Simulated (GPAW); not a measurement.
# Screening of a field by Bi2Te3 quintuple layer monolayer, part 3 of 3

Wanted: the out-of-plane polarisability of Bi2Te3 quintuple layer monolayer.

GPAW 26.7.0; GPAW, PAW setups; layer in a repeated cell with vacuum, relaxation of atoms and in-plane cell (the session's first sound run).

So far. Step 9 (Field on): The dipole is now 0.186 e Å, against -6.5e-4 in the run without a field.

## Step 10: Field on

Level of this step: GPAW, PAW setups; slab in vacuum (GPAW).

run.py

```python
import json
import numpy as np
from ase import Atoms
from gpaw import GPAW, PW
from gpaw.external import ConstantElectricField

slab = Atoms(
    ['Te', 'Bi', 'Te', 'Bi', 'Te'],
    positions=[
        [-0.00000, 2.55298, 9.00000],
        [2.21094, 1.27649, 10.71829],
        [0.00000, -0.00000, 12.78066],
        [-0.00000, 2.55298, 14.84303],
        [2.21094, 1.27649, 16.56132]],
    cell=[[4.42188, -0.0, 0.0], [-2.21094, 3.82946, 0.0], [0.0, 0.0, 25.5613]],
    pbc=[True, True, False])

slab.calc = GPAW(mode=PW(400), xc='PBE', kpts={'size': (9, 9, 1), 'gamma': True},
                 occupations={'name': 'fermi-dirac', 'width': 0.05}, nbands='160%',
                 convergence={'density': 1e-05}, maxiter=200,
                 poissonsolver={'dipolelayer': 'xy'},
                 external=ConstantElectricField(0.3, [0, 0, 1]),
                 symmetry={'tolerance': 1e-3}, txt='slab.txt')
result = {}
energy = slab.get_potential_energy()
fermi = slab.calc.get_fermi_level()
v = slab.calc.get_electrostatic_potential().mean((0, 1)) - fermi
n = slab.calc.get_pseudo_density().mean((0, 1))
L = slab.cell[2, 2]
z = np.arange(len(v)) * L / len(v)
low, high = slab.positions[:, 2].min(), slab.positions[:, 2].max()
below, above = np.interp([low - 6.8, high + 6.8], z, v)
slopes = [np.interp(x, z, np.gradient(v, z)) for x in (low - 6.8, high + 6.8)]
eps = np.array([[slab.calc.get_eigenvalues(k, s) for k in range(len(slab.calc.get_ibz_k_points()))]
                for s in range(slab.calc.get_number_of_spins())]) - fermi
top, bottom = eps[eps < 0].max(), eps[eps > 0].min()
dipole = slab.get_dipole_moment()[2]
print(f'energy {energy:.4f} eV, Fermi level {fermi:.4f} eV, dipole {dipole:.5f} e A')
print(f'potential 6.8 A off the faces, from the Fermi level: lower {below:.4f} eV, upper {above:.4f} eV')
print(f'slope of the potential there: lower {slopes[0]:.5f}, upper {slopes[1]:.5f} eV/A')
print(f'nearest levels on the mesh: {top:.4f} and {bottom:.4f} eV')
print('magnetic moment', round(slab.get_magnetic_moment(), 3))
result.update(energy=energy, fermi=fermi, dipole=dipole, below=below, above=above, slopes=slopes, edges=[top, bottom],
              z=z.tolist(), v=v.tolist(), n=n.tolist(), positions=slab.positions.tolist(),
              forces=slab.get_forces(apply_constraint=False).tolist(), moments=slab.get_magnetic_moments().tolist())
json.dump(result, open('result.json', 'w'))
```

Launch:

```sh
> OMP_NUM_THREADS=1 OPENBLAS_NUM_THREADS=1 python run.py
```

Log:

```text
energy -20.0306 eV, Fermi level -0.6991 eV, dipole 0.27865 e A
potential 6.8 A off the faces, from the Fermi level: lower 6.4050 eV, upper 3.4271 eV
slope of the potential there: lower 0.00005, upper -0.00009 eV/A
nearest levels on the mesh: -0.5276 and 0.3995 eV
magnetic moment 0.0
```

Elapsed: 4 min, on 1 thread of Arm Neoverse V2, shared host; peak memory 0.52 GiB.

The electrostatic potential energy of an electron (without an applied field's), less the Fermi level, planar mean oscillates, so the rows of the table below give means over windows of 2.02 Å about each position, cut where the curve ends. Its maxima inside the range that stand out by 2 % of the span (Å: eV): 3.7: 6.41, 9.8: -2.57, 11.8: -0.285, 13.7: -0.851, 15.8: -4.33. Its minima: 9.1: -10.8, 10.8: -12.0, 12.8: -11.7, 14.8: -13.2, 16.5: -13.0.

The electrostatic potential energy of an electron (without an applied field's), less the Fermi level, planar mean by z; means over each step:

z (Å), electrostatic potential energy of an electron (without an applied field's), less the Fermi level, planar mean (eV) and a bar from the least value:
```
     1.01        6.3 ##############################
     3.03        6.4 ##############################
     5.05        6.4 ##############################
     7.07        5.8 #############################
     9.09       -4.9 #######
    11.11       -5.7 #####
    13.13       -5.5 #####
    15.15       -8.0 
    17.17       -4.4 #######
    19.19        3.4 ########################
    21.21        3.4 ########################
    23.23        3.4 ########################
    25.25        3.5 ########################
```

The dipole is now 0.279 e Å, against -6.5e-4 in the run without a field.

## Step 11: The series

The members are put on one axis.

This step: induced dipole against applied field (GPAW 26.7.0).

The dipole along the normal by field:

```
field (V/Å)  dipole along the normal (e·Å)
     -0.200                         -0.186
     -0.100                        -0.0929
     -0.050                        -0.0464
      0.000                        -6.5e-4
      0.050                         0.0464
      0.100                         0.0929
      0.200                          0.186
      0.300                          0.279
```

## Step 12: A changed run

One more run, with changed settings.

This step: GPAW, PAW setups; slab in vacuum (GPAW 26.7.0).

run.py: that of step 10 with these lines changed.

```diff
@@ -4,3 +4,2 @@
 from gpaw import GPAW, PW
-from gpaw.external import ConstantElectricField
 
@@ -18,6 +17,5 @@
 slab.calc = GPAW(mode=PW(400), xc='PBE', kpts={'size': (9, 9, 1), 'gamma': True},
-                 occupations={'name': 'fermi-dirac', 'width': 0.05}, nbands='160%',
-                 convergence={'density': 1e-05}, maxiter=200,
+                 occupations={'name': 'fermi-dirac', 'width': 0.05}, nbands='100%',
+                 convergence={'density': 1e-05}, maxiter=100,
                  poissonsolver={'dipolelayer': 'xy'},
-                 external=ConstantElectricField(0.3, [0, 0, 1]),
                  symmetry={'tolerance': 1e-3}, txt='slab.txt')
```

Log:

```text
ValueError: zero-size array to reduction operation minimum which has no identity
```

Wall time 46 s (1 thread); peak memory 0.27 GiB.

The run ended with an error.

The program's message: “ValueError: zero-size array to reduction operation minimum which has no identity”

The change that led to it: nbands = "100 % of the filled bands".

## Step 13: Summary of results

- work function, both faces (Fermi level placed in the gap by the smearing): 4.91 eV
- ionisation energy from the upper face (highest filled level on the mesh): 5.44 eV
- electron affinity from the upper face (lowest empty Kohn-Sham level on the mesh): 4.51 eV
- dipole along the normal: -6.5e-4 e Å, near the numerical noise
- induced dipole per field: 0.929 e Å per V/Å
- out-of-plane polarisability per area, α/(ε0 A): 9.92 Å

In words: The field induces 0.929 e Å per V/Å, a polarisable thickness α/(ε0 A) of 9.92 Å beside 7.56 Å between the outermost nuclei. A perfect conductor would give the distance between its two image planes; a dielectric of thickness t gives t(1 - 1/ε). The levels nearest the Fermi level on the mesh lie 0.930 eV apart, so the slab is gapped there: the smearing puts the Fermi level inside the gap, and from either face the ionisation energy is the work function plus 0.53 eV. Both are Kohn-Sham levels on the mesh, and semilocal gaps are too small, so the affinity tends to come out too large and the ionisation energy too small. The induced dipole is linear in the field over this range. With elements this heavy, spin-orbit coupling can move band edges by tenths of an eV. The small printed dipole stands for a step of 7.0 meV from the lower to the upper face, and the probes find -4.4 meV; values this small are near the numerical noise of both. The layer's cell and atoms come from the relaxation; spin-orbit coupling and temperature are left out.

[Logs are printed without paths, hosts, clocks, repeated set-up lines and the standing remarks that a program may print on its own settings, such as how far it seeks lower states.]

[Hosts, paths, dates, database ids (printed as entryN), source tags and the programs' standing remarks are cut or masked in the printed files.]
